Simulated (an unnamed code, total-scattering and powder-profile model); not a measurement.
## Mn4VBi: G(r) from the structure

Space group P4mm (no. 99), a = 3.7242 Å, c = 7.0608 Å.

```csv
site,atom,x,y,z
1a,Bi,0,0,0.7360
1a,Mn,0,0,0.3336
1b,Mn,1/2,1/2,0.6008
2c,Mn,0,1/2,0.0362
1b,V,1/2,1/2,0.2651
```

The structure is made up (other elements in a known structure type) and was relaxed with DFT (PBE) in that symmetry; it need not be stable.

Simulated PDF in the usual small-box form: Gaussian pair peaks weighted by bi bj/⟨b⟩² (atomic numbers for X-rays), the baseline −4πρ₀r, resolution damping and a Fourier cut at Qmax. Settings: neutron weights, Uiso Bi 0.0073, Mn 0.0114, V 0.011 Å², Qmax 40 Å⁻¹, Qdamp 0.02 Å⁻¹, Qbroad 0.017 Å⁻¹, δ₂ 2 Å², r up to 15.0 Å.

Q: Where are the maxima of G(r), and which pairs make the first ones?

| maximum (Å) | G (Å⁻²) | heaviest pairs near it |
| --- | --- | --- |
| 2.53 | 9.9 | Mn–Mn 2.633 Å, 2 per Mn on average |
| 3.71 | 63.6 | Bi–Bi 3.724 Å, 4 per Bi on average; Mn–Mn 3.595 to 3.724 Å, 6 per Mn on average |

Weights bi bj/⟨b⟩² an atom pair: Bi–Bi 57.17, Bi–Mn -24.99, Bi–V -2.56, Mn–Mn 10.93, Mn–V 1.12, V–V 0.11.

Pairs of Mn and V with the other elements have negative weight and lower G where they fall. Further pairs under 3.3 Å, not among the heaviest above: Mn–V 2.370 Å, 0.2 per Mn; Mn–V 2.466 Å, 1 per Mn; Mn–V 2.677 Å, 1 per Mn; Bi–Mn 2.801 Å, 4 per Bi; Mn–Mn 2.807 Å, 2 per Mn; Bi–Mn 2.821 Å, 4 per Bi.

Maxima of clear prominence from the shortest distance on, r in Å (G in Å⁻²): 2.53 (9.9), 3.71 (63.6), 4.37 (0.6), 5.24 (37.2), 5.74 (1.3), 6.26 (0.0), 7.46 (33.1), 7.96 (29.5), 8.82 (20.3), 9.75 (-7.5), 10.31 (27.9), 10.91 (70.5), 11.77 (38.5), 12.75 (10.9), 13.28 (16.3), 13.75 (21.4).

r in Å, G in Å⁻²: 0.90 -0.7, 1.00 -0.8, 1.10 -0.8, 1.20 -0.9, 1.30 -1.0, 1.40 -1.1, 1.50 -1.2, 1.60 -1.2, 1.70 -1.3, 1.80 -1.4, 1.90 -1.5, 2.00 -1.5, 2.10 -1.5, 2.20 -1.3, 2.30 0.1, 2.40 3.7, 2.50 9.2, 2.60 4.2, 2.70 -29.7, 2.80 -66.2, 2.90 -55.9, 3.00 -20.4, 3.10 1.7, 3.20 10.1, 3.30 10.9, 3.40 10.4, 3.50 19.7, 3.60 43.9, 3.70 63.4, 3.80 49.1, 3.90 18.5, 4.00 0.4, 4.10 -6.5, 4.20 -7.4, 4.30 -2.3, 4.40 0.3, 4.50 -13.6, 4.60 -39.8, 4.70 -50.2, 4.80 -33.5, 4.90 -11.1, 5.00 5.2, 5.10 21.5, 5.20 35.7, 5.30 32.9, 5.40 13.5, 5.50 -4.1, 5.60 -8.0, 5.70 -0.5, 5.80 -2.5, 5.90 -24.7, 6.00 -38.1, 6.10 -22.8, 6.20 -3.1, 6.30 -2.0, 6.40 -14.8, 6.50 -27.3, 6.60 -33.7, 6.70 -32.9, 6.80 -23.8, 6.90 -13.5, 7.00 -7.8, 7.10 -3.3, 7.20 4.5, 7.30 17.4, 7.40 30.4, 7.50 32.1, 7.60 25.0, 7.70 21.9, 7.80 24.7, 7.90 28.5, 8.00 29.2, 8.10 27.2, 8.20 28.7, 8.30 23.1, 8.40 -2.7, 8.50 -25.2, 8.60 -18.9, 8.70 4.6, 8.80 19.8, 8.90 14.9, 9.00 1.7, 9.10 -6.1, 9.20 -10.7, 9.30 -18.1, 9.40 -27.2, 9.50 -30.9, 9.60 -22.6, 9.70 -9.6, 9.80 -10.2, 9.90 -24.0, 10.00 -28.9, 10.10 -11.6, 10.20 15.3, 10.30 27.9, 10.40 21.8, 10.50 13.3, 10.60 13.4, 10.70 26.7, 10.80 52.5, 10.90 70.4, 11.00 54.6, 11.10 13.7, 11.20 -27.2, 11.30 -51.8, 11.40 -52.3, 11.50 -33.5, 11.60 -2.3, 11.70 29.4, 11.80 37.2

Partial contributions at the maxima (each with its share of the baseline):

| r (Å) | Bi-Bi | Bi-Mn | Bi-V | Mn-Mn | Mn-V | V-V |
| --- | --- | --- | --- | --- | --- | --- |
| 2.55 | -3.1 | 3.3 | 0.3 | 6.7 | 2.3 | 0.0 |
| 3.70 | 31.0 | 15.8 | 0.4 | 16.8 | -0.7 | 0.0 |
| 4.35 | -5.3 | 12.0 | -1.8 | -5.9 | 1.4 | 0.0 |
| 5.25 | 17.9 | 3.6 | 0.6 | 16.0 | -1.0 | 0.0 |
| 5.75 | -7.0 | -3.8 | 0.6 | 9.5 | 1.9 | 0.0 |
| 6.25 | -7.6 | 9.8 | 0.7 | -2.0 | -0.9 | 0.0 |
| 7.45 | 7.9 | 18.2 | 0.8 | 7.4 | -1.3 | 0.0 |
| 7.95 | 20.8 | -15.1 | 0.9 | 22.0 | 0.9 | 0.0 |
| 8.80 | 17.5 | 9.8 | -0.4 | -8.3 | 1.2 | 0.0 |
| 9.75 | -11.7 | 12.5 | 0.9 | -9.1 | 0.0 | 0.0 |
| 10.30 | 12.3 | 12.2 | -0.8 | 4.7 | -0.5 | 0.0 |
| 10.90 | 32.1 | 9.9 | 0.5 | 26.8 | 1.0 | 0.1 |

Measured cost: 3.8 min on 4 threads of Arm Neoverse V1, shared host (unnamed code, cell relaxation, PBE, spin-polarised, Mn4VBi, 6 atoms, k-mesh 7×7×4, cutoff 420 eV).

[Logs are printed without paths, hosts, clocks, repeated set-up lines and the standing remarks that a program may print on its own settings, such as how far it seeks lower states.]

[A formula made up here can match a known compound.]
